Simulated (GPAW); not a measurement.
# carbon nanotube (5, 5); one C replaced by Si: current against bias, fitted and tested on a withheld row

System: carbon nanotube (5, 5); one C replaced by Si, 239 C and 1 Si in the cell. Cell as run: a = 14.780, b = 14.780, c = 29.514 Å, angles 90.0, 90.0, 90.0°, 240 atoms. From the study “The basis that the transmission of a carbon nanotube (5, 5); one C replaced by Si needs”.

Method: GPAW LCAO, PAW setups; Landauer transmission from Green's functions with principal layers (ASE), zero bias; GPAW LCAO, PAW setups; Landauer transmission from Green's functions with principal layers (ASE), zero bias (GPAW 26.7.0). Settings shared by all rows: szp(dzp) basis, PBE, grid spacing 0.2 Å, smearing width 0.1 eV, energies (-2, 2, 0.05) eV, broadening 0.0001 eV, 1×1×3 SCF mesh, 15 k-points along the leads, period 7.37854 Å, temperature 500 K, repeats 2. The geometry was built from estimated bond lengths and not relaxed, so the numbers describe this model structure. The currents use the zero-bias T(E) throughout, which holds only while the bias is small against the distance to the nearest feature.

Current through one cell, from the zero-bias transmission. not self-consistent under bias; the bias window is split evenly.

Computed values, one withheld:

```csv
bias (V),current (μA)
0.1,15.3
0.2,30.5
0.5,76.3
1,?
1.5,228.6
2,304.6
```

**Question.** Choose a law, fit it, and give the withheld current (bias = 1 V).

**Law.** With a transmission fixed at zero bias and a window split evenly, the current is odd in the bias: the first term is the conductance and the next ones follow the change of the transmission across the window. In symbols, I = c1 V + c3 V³ + c5 V⁵, with current in μA.

**Fit.** Least squares on 5 rows gives c1 = 152.626, c3 = -0.12461 and c5 = 0.01079.

```csv
bias (V),computed,fit,computed − fit
0.1,15.3,15.26,0.04
0.2,30.5,30.52,-0.02
0.5,76.3,76.30,0.00
1.5,228.6,228.60,0.00
2,304.6,304.60,0.00
```

In this fit the linear term is a conductance of 1.97 G₀ (G₀ = 77.48 μS).

**Prediction.** At bias = 1 V the law predicts 152.51 μA. The computed value is 152.5 μA, within one unit of its last digit of the prediction. The row lies between fitted rows, so this is an interpolation. The miss is of the size of the rounding of the printed values.

Run time: 64 min on 1 thread of Arm Neoverse V2, shared host (GPAW, transmission, PBE, LCAO, SiC239, 240 atoms, k-mesh 1×1×3, basis szp(dzp), transverse mesh 1×1).

[Logs are printed without paths, hosts, clocks, repeated set-up lines and the standing remarks that a program may print on its own settings, such as how far it seeks lower states.]

[Hosts, paths, dates, database ids (printed as entryN), source tags and the programs' standing remarks are cut or masked in the printed files.]
